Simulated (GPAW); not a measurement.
# Near-edge structure at the Fe K edge of LiFeN (P-6m2)

Aim: the dependence of the Fe K near-edge features of LiFeN (P-6m2) on volume.

Program: GPAW 26.7.0. Level of theory: X-ray absorption from dipole matrix elements to empty bands, plane-wave PAW LDA. Results are calculated unless marked as measured.

### Step 1. The structure

Symmetry: P-6m2, No. 187, hexagonal system. The conventional cell has a = 3.101 Å, b = 3.101 Å, c = 4.145 Å, α = 90.00°, β = 90.00°, γ = 120.00°. Nearest to Fe lie 3 N at 1.79 Å. N has 3 Fe at 1.79 Å and 2 Li at 2.07 Å nearest. Li has 2 N at 2.07 Å nearest. Farther neighbours and most contacts between anions are not listed.

Structure file:

```cif
data_structure
_symmetry_space_group_name_H-M 'P-6m2'
_symmetry_Int_Tables_number 187
_cell_length_a 3.1006
_cell_length_b 3.1006
_cell_length_c 4.1453
_cell_angle_alpha 90.000
_cell_angle_beta 90.000
_cell_angle_gamma 120.000
_cell_volume 34.51
loop_
_atom_site_label
_atom_site_type_symbol
_atom_site_symmetry_multiplicity
_atom_site_Wyckoff_symbol
_atom_site_fract_x
_atom_site_fract_y
_atom_site_fract_z
_atom_site_occupancy
Fe1 Fe 1 d 0.33333 0.66667 0.50000 1
N1 N 1 b 0.00000 0.00000 0.50000 1
Li1 Li 1 a 0.00000 0.00000 0.00000 1
```

### Step 2. Ground state of the crystal

The ground state comes first: it tells whether the system has a gap, which decides how the excited electron is treated.

scf.py reads:

```python
import numpy as np
from ase import Atoms
from ase.parallel import parprint, paropen
from gpaw import GPAW, PW, FermiDirac, Mixer, MixerDif, setup_paths
from gpaw.test import gen
setup_paths.insert(0, '.')
gen('Fe', name='nch1s', xcname='LDA', corehole=(1, 0, 0), write_xml=True)
from gpaw.mpi import world
world.barrier()

atoms = Atoms('Fe2N2Li2',
    cell=[[1.55030017, 2.68519867, 0],
     [-1.55030017, 2.68519867, 4.145339],
     [3.10060035, 0, 4.145339]],
    scaled_positions=[[0.25, 0.41666667, 0.08333333],
     [0.75, 0.91666667, 0.58333333],
     [0.75, 0.25, 0.25],
     [0.25, 0.75, 0.75],
     [0, 0, 0],
     [0.5, 0.5, 0.5]],
    magmoms=[4.0, -4.0, 0.0, 0.0, 0.0, 0.0],
    pbc=True)
atoms.calc = calc = GPAW(legacy_gpaw=True, mode=PW(500, force_complex_dtype=True), xc='LDA', setups={0: 'nch1s'},
    kpts={'size': (9, 9, 9), 'gamma': True}, occupations=FermiDirac(0.05),
    charge=0, mixer=MixerDif(0.05, 8, 50), maxiter=150,
    convergence={'density': 0.0001, 'eigenstates': 1e-6}, txt='scf.txt')
energy = atoms.get_potential_energy() + calc.get_reference_energy()
ef = calc.get_fermi_level()
out = dict(energy=energy, fermi=ef, forces=atoms.get_forces().tolist(), magmoms=atoms.get_magnetic_moments().tolist())
parprint(f'all-electron energy {energy:.4f} eV, Fermi level {ef:.4f} eV')
ev = np.array([[calc.get_eigenvalues(k, s) for k in range(len(calc.get_ibz_k_points()))] for s in range(calc.get_number_of_spins())])
out['homo'], out['lumo'], out['counts'] = ev[ev < ef].max(), ev[ev > ef].min(), sorted(set((ev < ef).sum((0, 2)).tolist()))
out['filled'] = (ev[:, 0] < ef).sum(1).tolist()
import json
with paropen('out.json', 'w') as f:
    json.dump(out, f)
```

Run with:

```bash
OMP_NUM_THREADS=1 mpirun -n 4 gpaw python scf.py
```

Numbers of over 12 decimals in the logs are rounded to 6 here.

The program printed:

```text
Input parameters:
  convergence: {density: 0.0001,
                eigenstates: 1e-06}
  kpts: {gamma: True,
         size: (9, 9, 9)}
  maxiter: 150
  mixer: {backend: pulay,
          beta: 0.05,
          method: difference,
          nmaxold: 8,
          weight: 50}
  mode: {ecut: 500.0,
         force_complex_dtype: True,
         name: pw}
  occupations: {fixmagmom: False,
                name: fermi-dirac,
                width: 0.05}
  setups: {0: nch1s}

Initialize ...

[... PAW data sets ...]

Reference energy: -72456.845217  # eV

Spin-polarized calculation.
Initial magnetic moment: 0.000000

[... convergence settings ...]
Symmetries present (total): 1
  [... symmetry matrices ...]

729 k-points: 9 x 9 x 9 Monkhorst-Pack grid
365 k-points in the irreducible part of the Brillouin zone
       k-points in crystal coordinates                weights
   0:     0.00000000    0.00000000    0.00000000          1/729
   1:     0.00000000    0.00000000    0.11111111          2/729
   2:     0.00000000    0.00000000    0.22222222          2/729
   3:     0.00000000    0.00000000    0.33333333          2/729
   4:     0.00000000    0.00000000    0.44444444          2/729
   5:     0.00000000    0.11111111   -0.44444444          2/729
   6:     0.00000000    0.11111111   -0.33333333          2/729
   7:     0.00000000    0.11111111   -0.22222222          2/729
   8:     0.00000000    0.11111111   -0.11111111          2/729
   9:     0.00000000    0.11111111    0.00000000          2/729
          ...
 364:     0.44444444    0.44444444    0.44444444          2/729

Wave functions: Plane wave expansion
  Cutoff energy: 500.000 eV
  Number of coefficients (min, max): 1730, 1779
  Pulay-stress correction: 0.000000 eV/Ang^3 (de/decut=0.000000)
  Using FFTW library
  Wavefunction extrapolation:
    Improved wavefunction reuse through dual PAW basis

Occupation numbers: Fermi-Dirac:
  width: 0.0500  # eV

Eigensolver
   Davidson(niter=2)

Densities:
  Coarse grid: 16*27*27 grid
  Fine grid: 32*54*54 grid
  Total Charge: 0.000000

Density mixing:
  Method: difference
  Backend: pulay
  Linear mixing parameter: 0.05
  old densities: 8
  Width of damping distribution: 1.1
  Damping of long wavelength oscillations: 50

[... Hamiltonian set-up ...]
Number of atoms: 6
Number of atomic orbitals: 34
Number of bands in calculation: 21
Number of valence electrons: 28
Bands to converge: occupied

... initialized

Initializing position-dependent things.

Density initialized from atomic densities
Creating initial wave functions:
  21 bands from LCAO basis set

              Fe
             N

             Li

             N
        Fe

       Li

Atomic positions and initial magnetic moments

Positions:
   0 Fe    -0.000000    1.790132    2.072669    ( 0.0000,  0.0000,  4.0000)
   1 Fe     1.550300    4.475331    6.218008    ( 0.0000,  0.0000, -4.0000)
   2 N      1.550300    2.685199    2.072669    ( 0.0000,  0.0000,  0.0000)
   3 N      1.550300    2.685199    6.218008    ( 0.0000,  0.0000,  0.0000)
   4 Li     0.000000    0.000000    0.000000    ( 0.0000,  0.0000,  0.0000)
   5 Li     1.550300    2.685199    4.145339    ( 0.0000,  0.0000,  0.0000)

Unit cell:
           periodic     x           y           z      points  spacing
  1. axis:    yes    1.550300    2.685199    0.000000    16     0.1815
  2. axis:    yes   -1.550300    2.685199    4.145339    27     0.1669
  3. axis:    yes    3.100600    0.000000    4.145339    27     0.1669

  Lengths:   3.100600   5.176636   5.176636
  Angles:   62.492192  72.573612  72.573612

Effective grid spacing dv^(1/3) = 0.1809

iter:   1   -43.993560                   -0.0000
iter:   2   -43.566888   -0.55  -0.89    -0.0000
iter:   3   -42.817226   -0.75  -0.96    -0.0000
iter:   4   -42.774914   -1.73  -1.21    -0.0000
iter:   5   -42.862158   -1.14  -1.23    -0.0000
iter:   6   -42.997802   -1.16  -1.41    -0.0000
iter:   7   -42.941587   -1.15  -1.57    -0.0000
iter:   8   -42.931167   -2.04  -1.92    -0.0000
iter:   9   -42.950444   -2.55  -2.32    -0.0000
iter:  10   -42.981690   -2.45  -2.23    -0.0000
iter:  11   -42.971738   -2.52  -2.05    -0.0000
iter:  12   -42.971672c  -3.11  -2.24    -0.0000
iter:  13   -42.970032c  -3.37  -2.30    +0.0000
iter:  14   -42.969389c  -3.86  -2.35    -0.0000
iter:  15   -42.965763c  -3.34  -2.41    +0.0000
iter:  16   -42.965493c  -3.87  -2.62    +0.0000
iter:  17   -42.963191c  -3.30  -2.63    +0.0000
iter:  18   -42.963169c  -4.01  -3.07    -0.0000
iter:  19   -42.963127c  -4.63  -3.42    +0.0000
iter:  20   -42.963157c  -4.15  -3.54    -0.0000
iter:  21   -42.963240c  -4.92  -3.12    -0.0000
iter:  22   -42.963007c  -4.94  -3.27    +0.0000
iter:  23   -42.962990c  -5.31  -3.70    +0.0001
iter:  24   -42.962954c  -5.60  -4.06c   -0.0000
iter:  25   -42.962922c  -5.86  -4.49c   -0.0000
iter:  26   -42.962945c  -6.32c -4.69c   -0.0000

Converged after 26 iterations.

Dipole moment: (-5.244077, 3.027665, -0.000004) |e|*Ang

Total magnetic moment: (0.000000, 0.000000, -0.000008)
Local magnetic moments:
   0 Fe ( 0.000000,  0.000000,  0.421199)
   1 Fe ( 0.000000,  0.000000, -0.421210)
   2 N  ( 0.000000,  0.000000, -0.006302)
   3 N  ( 0.000000,  0.000000,  0.006315)
   4 Li ( 0.000000,  0.000000, -0.000001)
   5 Li ( 0.000000,  0.000000, -0.000001)

Energy contributions relative to reference atoms: (reference = -72456.845217)

Kinetic:        +23.639267
Potential:      -22.876856
External:        +0.000000
XC:             -43.833868
Entropy (-ST):   -0.034567
Local:           +0.125795
SIC:             +0.000000
--------------------------
Free energy:    -42.980229
Extrapolated:   -42.962945

Spin contamination: 0.470705 electrons
Showing only first 2 kpts
                      Up                     Down
 Kpt  Band  Eigenvalues  Occupancy  Eigenvalues  Occupancy
  0    12      4.44911    1.00000      4.44908    1.00000
  0    13      4.89230    0.99569      4.89230    0.99569
  0    14      4.89626    0.99534      4.89624    0.99534
  0    15      5.47059    0.00219      5.47060    0.00219

  1    12      4.44391    1.00000      4.44387    1.00000
  1    13      4.70789    0.99989      4.70787    0.99989
  1    14      5.12781    0.67540      5.12780    0.67546
  1    15      5.59400    0.00019      5.59401    0.00019

Fermi level: 5.16445

No gap
No difference between direct/indirect transitions

Forces in eV/Ang:
  0 Fe   -0.06098    0.03521   -0.00000
  1 Fe   -0.06109    0.03527    0.00000
  2 N     0.06256   -0.03612    0.00051
  3 N     0.06243   -0.03605   -0.00051
  4 Li   -0.00171    0.00099   -0.00000
  5 Li   -0.00171    0.00099    0.00000
Scalar-relativistic atomic LDA calculation for Fe (Iron, Z=26)
Core hole in 1s state (1s occupation: 2.0)
600 radial gridpoints.
|------------------------------------------------|
|------------------------------------------------|
[... the atom generator's iteration count ...]

Energy contributions:
-------------------------
Kinetic:    +1284.264080
XC:           -53.235167
Potential:  -2501.009771
-------------------------
Total:      -1269.980858

state      eigenvalue         ekin         rmax
-----------------------------------------------
1s^2.0 :  -256.537163   333.052433        0.038
2s^2.0 :   -30.049693    60.753742        0.223
2p^6.0 :   -25.651450    59.336601        0.180
3s^2.0 :    -3.435663    13.232265        0.701
3p^6.0 :    -2.202535    11.546501        0.712
3d^6.0 :    -0.284898     7.086297        0.707
4s^2.0 :    -0.201423     1.185406        2.391
4p^0.0 :    -0.052601     0.544936        3.296
-----------------------------------------------
(units: Bohr and Hartree)

Generating PAW setup
Kinetic energy of the core from tauc = 1248.722333
Cutoffs:
rc(s)=2.200
rc(p)=2.000
rc(d)=2.000
rc(vbar)=1.800
rc(comp)=2.000
rc(nct)=2.200

Kinetic energy of the core states: 1239.375486
Charge: 0.0
Core electrons: 18.0
Valence electrons: 8.0
Pseudo-core charge: 0.898909
Shape function alpha=2.500
Pseudo-electron charge 4.996357
state    eigenvalue         norm
--------------------------------
4s(2) :    -0.201423     1.027602
*s    :     0.798577
4p(0) :    -0.052601     0.991270
*p    :     0.947399
3d(6) :    -0.284898     0.340374
*d    :     0.715102
--------------------------------

Diagonalizing with gridspacing h=0.050

state   all-electron     PAW
-------------------------------
4s:      -0.201423    -0.201507
4p:      -0.052601    -0.052622
3d:      -0.284898    -0.285412
*f:                    0.070434
-------------------------------
all-electron energy -72499.8082 eV, Fermi level 5.1645 eV
```

Wall time 2.1 min (4 MPI ranks of Intel Xeon 6975P-C (Granite Rapids), shared host); peak memory 0.39 GiB; 8.3 min of CPU time.

The mesh shows no gap, so the system is treated as a metal and the core electron is put at the Fermi level (neutral cell).

Site moments (μB): 0.42, -0.42, -0.01, 0.01, 0.00, 0.00.

### Step 3. Supercell without a hole, the energy reference

The photon energy needs a difference of total energies, so the cell and mesh of the coming hole run are first run without a hole.

Changes to scf.py since step 2:

```diff
@@ -10,16 +10,28 @@
 
-atoms = Atoms('Fe2N2Li2',
-    cell=[[1.55030017, 2.68519867, 0],
-     [-1.55030017, 2.68519867, 4.145339],
-     [3.10060035, 0, 4.145339]],
-    scaled_positions=[[0.25, 0.41666667, 0.08333333],
-     [0.75, 0.91666667, 0.58333333],
-     [0.75, 0.25, 0.25],
-     [0.25, 0.75, 0.75],
+atoms = Atoms('Fe6N6Li6',
+    cell=[[4.65090052, -2.68519867, 0],
+     [0, 5.37039733, 4.145339],
+     [-0, -5.37039733, 4.145339]],
+    scaled_positions=[[0, 0.41666667, 0.08333333],
+     [0.66666667, 0.08333333, 0.41666667],
+     [0.33333333, 0.75, 0.75],
+     [0.33333333, 0.25, 0.25],
+     [0, 0.91666667, 0.58333333],
+     [0.66666667, 0.58333333, 0.91666667],
+     [0.33333333, 0.58333333, 0.91666667],
+     [0, 0.25, 0.25],
+     [0.66666667, 0.91666667, 0.58333333],
+     [0.33333333, 0.08333333, 0.41666667],
+     [0, 0.75, 0.75],
+     [0.66666667, 0.41666667, 0.08333333],
      [0, 0, 0],
-     [0.5, 0.5, 0.5]],
-    magmoms=[4.0, -4.0, 0.0, 0.0, 0.0, 0.0],
+     [0.66666667, 0.66666667, 0.33333333],
+     [0.33333333, 0.33333333, 0.66666667],
+     [0.33333333, 0.83333333, 0.16666667],
+     [0, 0.5, 0.5],
+     [0.66666667, 0.16666667, 0.83333333]],
+    magmoms=[4.0, 4.0, 4.0, -4.0, -4.0, -4.0, 0.0, 0.0, 0.0, 0.0, 0.0, 0.0, 0.0, 0.0, 0.0, 0.0, 0.0, 0.0],
     pbc=True)
 atoms.calc = calc = GPAW(legacy_gpaw=True, mode=PW(500, force_complex_dtype=True), xc='LDA', setups={0: 'nch1s'},
-    kpts={'size': (9, 9, 9), 'gamma': True}, occupations=FermiDirac(0.05),
+    kpts={'size': (4, 4, 4), 'gamma': True}, occupations=FermiDirac(0.1),
     charge=0, mixer=MixerDif(0.05, 8, 50), maxiter=150,
```

The program printed:

```text
Input parameters:
  convergence: {density: 0.0001,
                eigenstates: 1e-06}
  kpts: {gamma: True,
         size: (4, 4, 4)}
  maxiter: 150
  mixer: {backend: pulay,
          beta: 0.05,
          method: difference,
          nmaxold: 8,
          weight: 50}
  mode: {ecut: 500.0,
         force_complex_dtype: True,
         name: pw}
  occupations: {fixmagmom: False,
                name: fermi-dirac,
[...]
*s    :     0.798577
4p(0) :    -0.052601     0.991270
*p    :     0.947399
3d(6) :    -0.284898     0.340374
*d    :     0.715102
--------------------------------

Diagonalizing with gridspacing h=0.050

state   all-electron     PAW
-------------------------------
4s:      -0.201423    -0.201507
4p:      -0.052601    -0.052622
3d:      -0.284898    -0.285412
*f:                    0.070434
-------------------------------
all-electron energy -217499.4377 eV, Fermi level 5.1536 eV
[key lines of the parts left out:]
Converged after 82 iterations.
Dipole moment: (-0.000616, 0.000351, -0.000022) |e|*Ang
Free energy:   -129.118808
Fermi level: 5.15356
```

Wall time 6.2 min (4 MPI ranks); peak memory 0.53 GiB; 25 min of CPU time.

Reference energy: -217499.438 eV with the cores included.

(Part 1 of 3 ends here.)

[Banner, clock and machine lines of the logs are left out without a mark of their own.]

[Logs are printed without paths, hosts, clocks, repeated set-up lines and the standing remarks that a program may print on its own settings, such as how far it seeks lower states.]

[Hosts, paths, dates, database ids (printed as entryN), source tags and the programs' standing remarks are cut or masked in the printed files.]

[Lists of maxima count a maximum above −3 eV only where it reaches 4 % of the highest in the window and stands out from its surroundings by 2 % of it (1.5 % where it reaches 55 %); shoulders and weaker maxima are passed over, and of the rest the first, up to two pre-edge ones and the few strongest are named.]
